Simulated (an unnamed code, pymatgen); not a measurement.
# What cell gives these lines?

The list is the powder pattern of one crystalline phase, taken with neutrons of λ = 1.494 Å. Its formula is SrVPbI. Its calculated density is 5.46 g/cm³.

Simulated with pymatgen: kinematic powder neutron diffraction, constant wavelength, bound coherent scattering lengths of natural elements, Lorentz factor 1/(sin² θ cos θ), nuclear scattering alone; isotropic B of 0.69 Å² (Pb), 1.01 Å² (I), 0.89 Å² (Sr) and 1.51 Å² (V). Listed are lines of intensity 0.1 or more between 5° and 55°, the first 28.

```
2θ (°)      I
 9.138    1.8
18.022   26.9
18.335   10.1
21.989   12.7
23.856   14.2
24.096    4.4
27.652    5.3
28.778  100.0
31.294   44.1
31.853    3.5
32.667    0.6
36.347   13.3
36.511   10.3
37.161   10.3
39.881    3.2
40.486    5.2
42.244    9.3
43.598   14.8
44.845   21.8
45.258    3.5
45.867    0.3
46.943    0.2
48.703    3.7
48.833    5.9
49.349   23.8
49.733    0.1
50.485    5.0
51.422    6.5
```

**Task.** Index the lines, give the cell and say what the absences tell of the space group.

A cell with tetragonal axes accounts for every line: 1/d² = (h² + k²)/a² + l²/c². Least squares over the listed lines gives 1/a² = 0.032591 and 1/c² = 0.011372 Å⁻².

```
2θ (°)  1/d² obs  hkl  1/d² calc
 9.138   0.01137  001    0.01137
18.022   0.04396  101    0.04396
18.335   0.04549  002    0.04549
21.989   0.06518  110    0.06518
23.856   0.07655  111    0.07655
24.096   0.07808  102    0.07808
27.652   0.10234  003    0.10235
28.778   0.11067  112    0.11067
31.294   0.13036  200    0.13037
31.853   0.13494  103    0.13494
32.667   0.14173  201    0.14174
36.347   0.17433  211    0.17433
36.511   0.17586  202    0.17585
37.161   0.18195  004    0.18195
```

(The table shows the first 14 lines; the rest index alike.) Cell: a = 5.5392 Å, c = 9.3775 Å; volume 287.7 Å³.

In the true structure no condition holds for general hkl: the lattice is primitive. Further conditions: hk0: h+k=2n (conditions on zones mark glide planes, those on rows screw axes). Absences alone leave P4/n and P4/nmm; intensities must choose among them.

Z = ρV/(1.6605 M) = 5.46 × 287.7/(1.6605 × 472.67) = 2.00, so Z = 2.

The structure behind the pattern is SrVPbI in P4/nmm (no. 129, origin choice 1):

| site | atom | x | y | z |
| --- | --- | --- | --- | --- |
| 2b | Pb | 0 | 0 | 1/2 |
| 2a | I | 0 | 0 | 0 |
| 2c | Sr | 1/2 | 0 | 0.2041 |
| 2c | V | 1/2 | 0 | 0.5347 |

A made-up structure: cell and coordinates come from a PBE relaxation of a made-up starting structure.

Wall times of the underlying runs (SrVPbI), all on 4 threads of AMD EPYC 9R45 (Zen 5), shared host:

| program | run | level | atoms | k-mesh | cutoff | wall time |
| --- | --- | --- | --- | --- | --- | --- |
| pymatgen | neutron powder pattern | – | – | – | – | 0.89 s |
| unnamed code | cell relaxation | PBE, spin-polarised | 8 | 5×5×3 | 420 eV | 64 s |

[Logs are printed without paths, hosts, clocks, repeated set-up lines and the standing remarks that a program may print on its own settings, such as how far it seeks lower states.]

[A formula made up here can match a known compound.]
